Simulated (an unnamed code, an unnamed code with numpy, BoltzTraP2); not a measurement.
## CdSiN2 (invented, CuAu-ordered zincblende type): hole mobility, acoustic against temperature, fitted and tested on a withheld row

System: CdSiN2 (invented, CuAu-ordered zincblende type), 1 Cd, 1 Si and 2 N in the cell, space group P-4m2. Cell as run: a = 3.038, b = 3.038, c = 5.072 Å, angles 90.0, 90.0, 90.0°, 4 atoms. From the study “CdSiN2 (invented, CuAu-ordered zincblende type): polar coupling, polarons and model mobilities”.

Method: DFT PBEsol, scalar-relativistic, plane waves, PAW (unnamed code). Settings shared by all rows: cutoff 420 eV. The relaxation-time mobilities include in-scattering, computed again from the inputs after a first pass without it. The continuum model cannot tell whether a carrier traps itself on a few atoms, as holes do in many halides and oxides. Two models stand side by side: the polaron model dresses the carrier and counts polar modes alone, while the relaxation-time model keeps the bare mass and adds acoustic and impurity scattering, so their mobilities need not agree. Hellwarth's formula also reads low where kT is well under the phonon energy, by about 3kT/2ħω. These are closed-form models on parabolic, isotropic bands, good for trends.

Models at n = N_ionised = 1e16 cm^-3; no intervalley or optical deformation scattering.

Computed values, one withheld:

```
temperature (K)  hole mobility, acoustic (cm²/Vs)
            100                             539.0
            150                             293.0
            200                             191.0
            300                             104.0
            400                              67.4
            500                              48.2
            700                                 ?
```

**Question.** What hole mobility, acoustic should the row at temperature = 700 K hold? Fit a suitable law to the other rows.

**Law.** Phonon-limited mobilities often follow a power of the temperature over a limited range, a straight line of ln μ against ln T. Only rows from 200 K up are used. In symbols, ln μ = c0 + c1 ln T, with hole mobility, acoustic in cm²/Vs.

**Fit.** Least squares on 4 rows: the means are 5.80205 for ln T and 4.49567 for ln μ; the sums about the means are Sxx = 0.469506 and Sxy = -0.705664. So c1 = Sxy/Sxx = -1.503 and c0 = 4.49567 − c1 × 5.80205 = 13.216.

```
temperature (K)    ln T    ln μ  computed     fit  computed − fit
            200  5.2983  5.2523     191.0  191.07           -0.07
            300  5.7038  4.6444     104.0  103.88            0.12
            400  5.9915  4.2106      67.4   67.41           -0.01
            500  6.2146  3.8754      48.2   48.20            0.00
```

The exponent is c1 = -1.5, so μ goes as T^-1.5 over this range. This recovers the T^(−3/2) law that the deformation-potential formula has built in.

**Prediction.** At temperature = 700 K, ln T = 6.5511, the fit gives ln μ = 3.3697, so the law predicts 29.07 cm²/Vs. The computed value is 29.1 cm²/Vs, within one unit of its last digit of the prediction. The row lies beyond the fitted rows, so this is an extrapolation.

Wall times in the study that this comes from, which may hold more runs than are used here (PBEsol, CdSiN2, 4 atoms), all on 2 threads of Arm Neoverse V2, shared host:

| program | run | k-mesh | cutoff | dense mesh | runs | wall time |
| --- | --- | --- | --- | --- | --- | --- |
| unnamed code | SCF | 6×6×4 | 420 eV | – | 1 | 1.3 s |
| unnamed code | cell relaxation | 6×6×4 | 420 eV | – | 1 | 10 s |
| unnamed code | cell relaxation | 10×10×6 | 420 eV | – | 2 | 11 to 16 s each |
| unnamed code | SCF, dense-mesh levels and bands, from a saved state | 10×10×6 | 420 eV | 18×18×12 | 1 | 19 s |
| unnamed code | SCF and states at listed k-points, from a saved state | 10×10×6 | 420 eV | – | 1 | 10 s |
| BoltzTraP2 | BoltzTraP2 interpolation and integration | – | – | 18×18×12 | 1 | 4.7 s |
| unnamed code | relaxation of atoms and states at listed k-points | 8×8×4 | 420 eV | – | 6 | 4.7 to 14 s each |
| unnamed code | DFPT phonons | 10×10×6 | 420 eV | – | 1 | 2.8 min |

[Launcher and loader lines and one remark on files are left out of these logs.]

[Logs are printed without paths, hosts, clocks, repeated set-up lines and the standing remarks that a program may print on its own settings, such as how far it seeks lower states.]

[Hosts, paths, dates, database ids (printed as entryN), source tags and the programs' standing remarks are cut or masked in the printed files.]
